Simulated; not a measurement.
**(CdS)3(MgS)1 [001] superlattice, started as zinc blende: phonon inputs changed**

Which inputs matter for the phonons of (CdS)3(MgS)1 [001] superlattice, started as zinc blende, and which break the run?

Main program and level: unnamed code; DFT PBEsol, scalar-relativistic, plane waves, PAW.

The structure was built from a prototype and need not be the compound's stable phase.

### Step 1. The structure

The structure is tetragonal, space group P-4m2 (No. 115). The conventional cell has a = 4.095 Å, b = 4.095 Å, c = 11.515 Å, α = 90.00°, β = 90.00°, γ = 90.00°. Nearest to Cd lie 4 S at 2.52 Å. Mg has 4 S at 2.45 Å nearest. Nearest to S lie 4 Cd at 2.52 Å. S has 2 Mg at 2.45 Å and 2 Cd at 2.52 Å nearest. Farther neighbours and most contacts between anions are not listed.

### Step 2. Modes at Γ

The cell comes from relaxations at this level that are not shown. The zone centre is the only wavevector solved here; it holds the modes that light can see, as far as symmetry allows. The response to a homogeneous field gives the Born charges and the dielectric tensor, and its change with displacement the Raman tensors.

Contents of input.yaml:

```yaml
crystal:
  lattice:
    - [2.8955206888, 2.8955206888, 0.0]
    - [-2.8955206888, 2.8955206888, 0.0]
    - [0.0, 0.0, 11.5151723785]
  atoms:
    - { symbol: Cd, position: [0.0, 0.0, -0.0050894246] }
    - { symbol: Cd, position: [0.5, 0.5, 0.25] }
    - { symbol: Cd, position: [0.0, 0.0, 0.5050894246] }
    - { symbol: Mg, position: [0.5, 0.5, 0.75] }
    - { symbol: S, position: [0.5, 1.0, 0.1225237055] }
    - { symbol: S, position: [0.0, 0.5, 0.3774762945] }
    - { symbol: S, position: [0.5, 1.0, 0.6329451458] }
    - { symbol: S, position: [0.0, 0.5, 0.8670548542] }
kpoints:
  mp_grid: { grid: [8, 8, 2] }
hamiltonian:
  xc: pbesol
scf:
  occupations: { method: fixed }
output:
  eigenvalues: true
phonons:
  method: dfpt
  dielectric: true
  rigid_motions: translations
  raman: true
```

Command:

```
$ dft run input.yaml --threads 8 --pin off --max-ram 14336MiB --backend cpu --events-out ev --progress --plain --runs-dir out
```

Numbers of over 12 decimals in the logs are rounded to 6 here.

What it wrote:

```text
Engine: dft, x86_64-unknown-linux-gnu
Pseudopotentials: kind: paw
Pseudopotential: Cd, paw, valence charge 20, recommended cutoff 420 eV (normal), Cd.paw
Pseudopotential: Mg, paw, valence charge 10, recommended cutoff 420 eV (normal), Mg.paw
Pseudopotential: S, paw, valence charge 6, recommended cutoff 420 eV (normal), S.paw
Functional definition: PBEsol
  exchange = pbesol_x
  correlation = pbesol_c
Crystal: 8 atoms, lattice volume = 193.087 Å³
Basis set: ecut = 420 eV, 3791 PW (Γ), exchange–correlation on 60×60×160 points (8 copies of the dense FFT grid, shifted against one another)
Bands: 57, of which v1, the nominal top of the filled ones, is band 47 counted from 1 (46 counted from 0)
Symmetry: 8 space group operations
k-points: 68 of 128 (irreducible under 1 space group operation, time reversal used)
Non-local potential: Cd, projectors of the file, l = 0: 3, l = 1: 2, l = 2: 2, l = 3: 1
Non-local potential: Mg, projectors of the file, l = 0: 3, l = 1: 2, l = 2: 1
Non-local potential: S, projectors of the file, l = 0: 2, l = 1: 2, l = 2: 2
PAW form: soft (Blöchl's): semilocal exchange-correlation on the pseudo side does not see the compensation charge
PAW frozen core: Cd, regenerated for the run's functional, and the local potential with it (the file was generated under x = pbe(κ = 0.804, μ = 0.219515), c = pbe(β = 0.066725))
PAW frozen core: Mg, regenerated for the run's functional, and the local potential with it (the file was generated under x = pbe(κ = 0.804, μ = 0.219515), c = pbe(β = 0.066725))
PAW frozen core: S, regenerated for the run's functional, and the local potential with it (the file was generated under x = pbe(κ = 0.804, μ = 0.219515), c = pbe(β = 0.066725))
PAW one-centre angular grid: Cd, 590 points (default); XC on 64 Gauss nodes
PAW one-centre angular grid: Mg, 110 points (default); XC on 64 Gauss nodes
PAW one-centre angular grid: S, 110 points (default); XC on 64 Gauss nodes
Initial density: superposition of atomic densities (neutral atoms: chi_scale 0, normalization atom), corrected by the library's trained network
Initial wavefunctions: pseudopotential atomic-orbital guess
Functional: x = pbesol(κ = 0.804, μ = 0.123457), c = pbesol(β = 0.046)
SCF iter   1: F=—  HF=-30010.446623 eV  |F-HF|=—  |Δ(HF+E_count)|=         —  Δρ=4.91e-3  dr2=6.46e-2  ethr=1.77e-3  ⟨swp⟩=5.0  Hψ=11832  notcnv=0  defer=508
preconditioner: auto → Resta (q_TF=auto, 2.420 Å⁻¹)  ε∞=4.6  [insulator: Δε(μ)=1.392 eV  Ē_g=11.126 eV  n_scr=48 (ndim 8)  ℏωp=21.0 eV  f_vac=0.105  ε∞_Penn≈4.6]
SCF iter   2: F=—  HF=-30010.431018 eV  |F-HF|=—  |Δ(HF+E_count)|=   1.56e-2  Δρ=1.88e-3  dr2=1.11e-2  ethr=6.87e-5  ⟨swp⟩=2.5  Hψ=6038  notcnv=0  defer=544
SCF iter   3: F=—  HF=-30010.428424 eV  |F-HF|=—  |Δ(HF+E_count)|=   2.59e-3  Δρ=4.54e-4  dr2=4.80e-4  ethr=1.18e-5  ⟨swp⟩=2.1  Hψ=5814  notcnv=0  defer=544
SCF iter   4: F=—  HF=-30010.428584 eV  |F-HF|=—  |Δ(HF+E_count)|=   1.61e-4  Δρ=1.67e-4  dr2=8.45e-5  ethr=5.11e-7  ⟨swp⟩=2.7  Hψ=5581  notcnv=0  defer=535
SCF iter   5: F=—  HF=-30010.428635 eV  |F-HF|=—  |Δ(HF+E_count)|=   5.11e-5  Δρ=4.86e-5  dr2=4.81e-6  ethr=8.99e-8  ⟨swp⟩=2.0  Hψ=5661  notcnv=0  defer=350
SCF iter   6: F=—  HF=-30010.428644 eV  |F-HF|=—  |Δ(HF+E_count)|=   8.93e-6  Δρ=1.52e-5  dr2=4.03e-7  ethr=5.12e-9  ⟨swp⟩=2.2  Hψ=5760  notcnv=0  defer=289
SCF iter   7: F=—  HF=-30010.428645 eV  |F-HF|=—  |Δ(HF+E_count)|=   3.91e-7  Δρ=3.10e-6  dr2=2.02e-8  ethr=4.29e-10  ⟨swp⟩=2.0  Hψ=6598  notcnv=0  defer=290
SCF iter   8: F=—  HF=-30010.428645 eV  |F-HF|=—  |Δ(HF+E_count)|=   2.42e-8  Δρ=8.49e-7  dr2=1.32e-9  ethr=2.15e-11  ⟨swp⟩=2.0  Hψ=6598  notcnv=0  defer=291
SCF iter   9: F=—  HF=-30010.428645 eV  |F-HF|=—  |Δ(HF+E_count)|=   2.20e-9  Δρ=2.34e-7  dr2=1.18e-10  ethr=1.41e-12  ⟨swp⟩=2.0  Hψ=5714  notcnv=0  defer=291
SCF iter  10: F=-30010.428645 eV  HF=-30010.428645 eV  |F-HF|=0.00e0  |Δ(HF+E_count)|=  9.46e-11  Δρ=1.11e-7  dr2=2.54e-11  ethr=1.00e-12  ⟨swp⟩=14.4  Hψ=23238  notcnv=0
SCF 1 converged in 10 iterations: F = -30010.428645 eV  dr2 = 2.54e-11
  greatest PAW one-centre occupation: 1.000 electrons in one spin orbital (limit 2), on the Cd atom at site 1 (counted from 0), in its partial waves of l = 0
DFPT response loops at Γ: preconditioner auto → Resta (q_TF=auto, 2.420 Å⁻¹)  ε∞=6.4 (no band partly filled); β = 1.00, the filter's whole step (`scf.mixing.beta` (0.50) is not read by the response loops at its default; to damp them type it under 1.00, their step now; it binds the ground state too); Broyden in place of MSR1
── the response to a field inside a basis, on 10×10×4 k-points: an SCF that follows is theirs, and a resumed run solves both again ──
Bands: 48, of which v1, the nominal top of the filled ones, is band 47 counted from 1 (46 counted from 0)
k-points: 30
Initial density: handed on by an earlier stage of this run
Initial wavefunctions: pseudopotential atomic-orbital guess (no wavefunctions were taken with the density)
Eigensolver: Dense (30 Hₖ)
SCF iter   1: F=—  HF=-30010.175987 eV  |F-HF|=—  |Δ(HF+E_count)|=         —  Δρ=5.32e-4  dr2=1.82e-4  ethr=1.00e-1
preconditioner: auto → Resta (q_TF=auto, 2.420 Å⁻¹)  ε∞=6.2  [insulator: Δε(μ)=1.541 eV  Ē_g=9.198 eV  n_scr=48 (ndim 8)  ℏωp=21.0 eV  f_vac=0.094  ε∞_Penn≈6.2]
SCF iter   2: F=—  HF=-30010.176007 eV  |F-HF|=—  |Δ(HF+E_count)|=   2.03e-5  Δρ=2.54e-4  dr2=4.06e-5  ethr=1.93e-7
SCF iter   3: F=—  HF=-30010.176031 eV  |F-HF|=—  |Δ(HF+E_count)|=   2.36e-5  Δρ=6.88e-5  dr2=5.80e-6  ethr=4.32e-8
SCF iter   4: F=—  HF=-30010.176032 eV  |F-HF|=—  |Δ(HF+E_count)|=   1.52e-6  Δρ=1.16e-5  dr2=4.48e-7  ethr=6.17e-9
SCF iter   5: F=—  HF=-30010.176032 eV  |F-HF|=—  |Δ(HF+E_count)|=   2.15e-7  Δρ=4.48e-6  dr2=5.60e-8  ethr=4.76e-10
SCF iter   6: F=—  HF=-30010.176032 eV  |F-HF|=—  |Δ(HF+E_count)|=   6.94e-8  Δρ=9.65e-7  dr2=2.19e-9  ethr=5.96e-11
SCF iter   7: F=-30010.176032 eV  HF=-30010.176032 eV  |F-HF|=6.55e-11  |Δ(HF+E_count)|=   3.44e-9  Δρ=2.08e-7  dr2=8.18e-11  ethr=2.33e-12
SCF 1 converged in 7 iterations: F = -30010.176032 eV  dr2 = 8.18e-11
  greatest PAW one-centre occupation: 1.000 electrons in one spin orbital (limit 2), on the Cd atom at site 2 (counted from 0), in its partial waves of l = 0
DFPT response loops at Γ: preconditioner auto → Resta (q_TF=auto, 2.420 Å⁻¹)  ε∞=6.2 (no band partly filled); β = 1.00, the filter's whole step (`scf.mixing.beta` (0.50) is not read by the response loops at its default; to damp them type it under 1.00, their step now; it binds the ground state too); Broyden in place of MSR1
DFPT response loops at Γ: mixed as the last ones told, above
[...]
k-point 2: bands = [... 43 lower, 5.2382, 5.4481, 5.8386, 6.0216, 8.1171, 9.7675, 9.9477, 10.1416, ... 6 higher]
  k-point 67: bands = [... 43 lower, 4.1250, 4.1444, 4.1444, 4.1718, 10.0649, 10.0649, 10.3386, 10.3386, ... 6 higher]
--- Phonons (Γ-DFPT): 10 representative perturbations + reference, on 68 of 128 k-points (Σ response iterations 35) ---
  k mesh reduced under 1 symmetry operation, with k and −k counted as one. Each operation leaves every solved perturbation unchanged. A smaller set is not considered because the run solves the response to a homogeneous field
  ASR residual: 8.724e-5 → 0.000e0 eV/Å²; symmetrization residual: 1.400e-5 eV/Å²
  ASR residual per site (eV/Å²): 1.22e-5 2.39e-5 1.22e-5 8.72e-5 4.76e-6 4.76e-6 1.00e-5 1.00e-5
  Γ frequencies (cm⁻¹): 0.00 0.00 0.00 47.42 47.42 50.21 50.21 83.97 83.97 99.29 121.01 191.26 239.93 239.93 254.11 254.11 256.50 268.44 268.44 281.10 291.21 337.19 337.19 353.30
  ε∞ (high-frequency dielectric tensor):
        5.703761     0.000000     0.000000
        0.000000     5.703761    -0.000000
        0.000000    -0.000000     5.600859
  ε⁰ (static dielectric tensor: ions relaxed, cell fixed):
        8.879534    -0.000000     0.000000
       -0.000000     8.879534     0.000000
        0.000000     0.000000     8.722724
  ε⁰ − ε∞ (ionic part):
        3.175773    -0.000000     0.000000
       -0.000000     3.175773     0.000000
        0.000000     0.000000     3.121865
  softest optical mode at Γ: 47.42 cm⁻¹; the repairs (sum rule, projections) moved no ω² at Γ by more than (2.18 cm⁻¹)²
  Born effective charges Z* (e; rows j = field, columns β = displacement):
    site 0:
         2.13909    0.01891   -0.00000
         0.01891    2.13909   -0.00000
         0.00000   -0.00000    2.03729
    site 1:
         2.14035    0.00000    0.00000
         0.00000    2.14035   -0.00000
        -0.00000   -0.00000    1.94942
    site 2:
         2.13909   -0.01891   -0.00000
        -0.01891    2.13909   -0.00000
        -0.00000   -0.00000    2.03729
    site 3:
         1.86758   -0.00000    0.00000
        -0.00000    1.86758   -0.00000
        -0.00000   -0.00000    2.21830
    site 4:
        -2.10094    0.00734    0.00000
         0.00734   -2.10094    0.00000
         0.00000    0.00000   -1.95510
    site 5:
        -2.10094   -0.00734   -0.00000
        -0.00734   -2.10094    0.00000
        -0.00000    0.00000   -1.95510
    site 6:
        -2.04211   -0.13019    0.00000
        -0.13019   -2.04211    0.00000
         0.00000    0.00000   -2.16605
    site 7:
        -2.04211    0.13019   -0.00000
         0.13019   -2.04211    0.00000
        -0.00000    0.00000   -2.16605
  Z* charge neutrality: 3.006e-2 e pre-enforcement
  solved inside a basis spanned on kpoints, on 10×10×4 k-points transformed towards the longest dipole: ε∞ is read to err by 3.1e-2, Z* by 2.9e-2 e (field_mesh: kpoints solves on kpoints); Z* is corrected for what the basis lacks
  Raman tensors (in the event stream and the table raman_tensors.tsv): an entry may err by 9.8e-1 Å², one of the second-order susceptibility by 6.0e0 pm/V (basis, points and sum rule); their sum over the sites missed zero by 1.105e-2 Å² ahead of its enforcement
  optical modes at Γ without the LO–TO term, one row a degenerate level:
      ω (cm⁻¹)  modes    IR ((D/Å)²/amu)  static Raman (Å⁴/amu)  depolarisation
         47.42      2             0.0001                 2.6173           0.750
         50.21      2             0.0009                 0.1050           0.750
         83.97      2             0.2128                18.7520           0.750
         99.29      1             0.0000                 3.5995           0.039
        121.01      1             0.0220                 0.2230           0.750
        191.26      1             2.0135                 4.6595           0.750
        239.93      2            25.2350                 5.7450           0.750
        254.11      2             0.0880                20.3984           0.750
        256.50      1            12.0895                 4.6691           0.750
        268.44      2             0.7293                 9.5990           0.750
        281.10      1             0.0000                11.1182           0.143
        291.21      1             0.0000                 0.9423           0.715
        337.19      2            10.7503                 1.8485           0.750
        353.30      1             5.2834                 1.8947           0.750
  optical modes at Γ + LO–TO along q̂ = [1.0000, 0.0000, 0.0000]:
      ω (cm⁻¹)  modes    IR ((D/Å)²/amu)  static Raman (Å⁴/amu)  depolarisation
         47.42      1             0.0000                 1.3087           0.750
         47.42      1             0.0000                 1.3258           0.750
         50.21      1             0.0005                 0.0525           0.750
         50.22      1             0.0002                 0.0645           0.750
         83.97      1             0.1064                 9.3760           0.750
         84.73      1             0.0418                 7.7415           0.750
         99.29      1             0.0000                 3.5995           0.039
        121.01      1             0.0220                 0.2230           0.750
        191.26      1             2.0135                 4.6595           0.750
        239.93      1            12.6175                 2.8725           0.750
        254.03      1             0.0090                 9.5418           0.750
        254.11      1             0.0440                10.1992           0.750
        256.50      1            12.0895                 4.6691           0.750
        266.26      1             0.7745                 3.8503           0.750
        268.44      1             0.3647                 4.7995           0.750
        279.96      1             6.2283                 3.8320           0.750
        281.10      1             0.0000                11.1182           0.143
        291.21      1             0.0000                 0.9423           0.715
        337.19      1             5.3751                 0.9242           0.750
        353.30      1             5.2834                 1.8947           0.750
        360.28      1            11.4545                19.2916           0.750
  optical modes at Γ + LO–TO along q̂ = [0.0000, 1.0000, 0.0000]:
      ω (cm⁻¹)  modes    IR ((D/Å)²/amu)  static Raman (Å⁴/amu)  depolarisation
         47.42      1             0.0000                 1.3087           0.750
         47.42      1             0.0000                 1.3258           0.750
         50.21      1             0.0005                 0.0525           0.750
         50.22      1             0.0002                 0.0645           0.750
         83.97      1             0.1064                 9.3760           0.750
[...]
optical modes at Γ + LO–TO along q̂ = [0.0000, 0.0000, 1.0000]:
      ω (cm⁻¹)  modes    IR ((D/Å)²/amu)  static Raman (Å⁴/amu)  depolarisation
[...]
83.97      2             0.2128                18.7520           0.750
         99.29      1             0.0000                 3.5995           0.039
        121.12      1             0.0072                 0.1003           0.750
        196.39      1             0.4896                 0.7284           0.750
        239.93      2            25.2350                 5.7450           0.750
        254.11      2             0.0880                20.3984           0.750
        268.44      2             0.7293                 9.5990           0.750
        281.10      1             0.0000                11.1182           0.143
        291.21      1             0.0000                 0.9423           0.715
        293.07      1             7.5049                 1.8940           0.750
        337.19      2            10.7503                 1.8485           0.750
        375.48      1            11.4067                 3.6015           0.750
[key lines of the parts left out:]
SCF converged after 10 iterations
Free energy (F): -30010.428645 eV
Fermi energy:    6.058733 eV
```

The job ended after 3.9 min (8 threads of Intel Xeon 6975P-C (Granite Rapids), shared host; peak memory 3.2 GiB; 26 min of CPU time).

In the SCF lines HF is the Harris–Foulkes energy and dr2 the Hartree energy of the density residual, in eV; the loop may stop once dr2 is under the threshold and the program's other checks hold. Hψ counts applications of the Hamiltonian.

Numbers from this step:

```yaml
gap_on_the_k_mesh: 1.455 eV
volume_per_atom: 24.14 Å³
sum_rule_residual_before_enforcement: 8.72e-5 eV/Å²
miss_of_the_charge_sum_rule: 0.03006 e
estimated_error_of_the_dielectric_tensor: 0.03056
estimated_error_of_the_born_charges: 0.02944 e
point_group: -42m
highest_optical_mode_at_the_zone_centre_no_lo_to_term: 353.3 cm⁻¹
lowest_optical_zone_centre_mode: 47.42 cm⁻¹
mean_high_frequency_dielectric_constant: 5.670
largest_born_charge_third_of_the_trace: 2.105 e
mean_static_dielectric_constant: 8.827
top_of_the_zone_centre_spectrum_with_the_field: 375.5 cm⁻¹
```

Without the LO-TO term. Patterns of degenerate modes are one choice out of their space. Modes at Γ, with each element's share of the kinetic energy:

```csv
mode,frequency (cm⁻¹),symmetry,Cd %,Mg %,S %
1,0.0,acoustic,69,5,26
2,0.0,acoustic,69,5,26
3,0.0,acoustic,69,5,26
4,47.4,E,85,0,15
5,47.4,E,85,0,15
6,50.2,E,85,1,14
7,50.2,E,85,1,14
8,84.0,E,15,39,46
9,84.0,E,15,39,46
10,99.3,A1,85,0,15
11,121.0,B2,78,6,17
12,191.3,B2,38,22,40
13,239.9,E,19,1,80
14,239.9,E,19,1,80
15,254.1,E,15,0,85
16,254.1,E,15,0,85
17,256.5,B2,14,11,75
18,268.4,E,13,0,87
19,268.4,E,13,0,87
20,281.1,A1,4,0,96
21,291.2,A1,11,0,89
22,337.2,E,0,53,47
23,337.2,E,0,53,47
24,353.3,B2,1,57,42
```

Displacements in mode 5 (47.4 cm⁻¹), the largest set to 1:
```
Cd1 -0.99 -0.01  0.00
Cd2 -0.01  0.15  0.00
Cd3  1.00 -0.16  0.00
Mg4 -0.01  0.08  0.00
S5  -0.46 -0.32  0.00
S6   0.52 -0.39  0.00
S7   0.33  0.34  0.00
S8  -0.38  0.39  0.00
```

Displacements in mode 14 (239.9 cm⁻¹), the largest set to 1:
```
Cd1 -0.22  0.03  0.00
Cd2 -0.30  0.04  0.00
Cd3 -0.22  0.02  0.00
Mg4 -0.17  0.02  0.00
S5   1.00 -0.28  0.00
S6   0.96  0.04  0.00
S7   0.33  0.44  0.00
S8   0.45 -0.53  0.00
```

Before it was imposed, the acoustic sum rule was missed by 8.7e-5 eV/Å² and the charge sum rule by 0.030 e. The charge miss is large and points to the mesh or the basis. The lowest optical mode is real, 47.4 cm⁻¹.

The log warns of the k mesh: “the force constants stand on the 8×8×2 k-mesh, whose period is 9.63 times the interband length at k = (0.0000, 0.0000, 0.0000), direct gap 1.455 eV, under 14: take them and everything formed from them as unconverged”.

(Part 1 of 2 ends here.)

[Logs are printed without paths, hosts, clocks, repeated set-up lines and the standing remarks that a program may print on its own settings, such as how far it seeks lower states.]

[Hosts, paths, dates, database ids (printed as entryN), source tags and the programs' standing remarks are cut or masked in the printed files.]
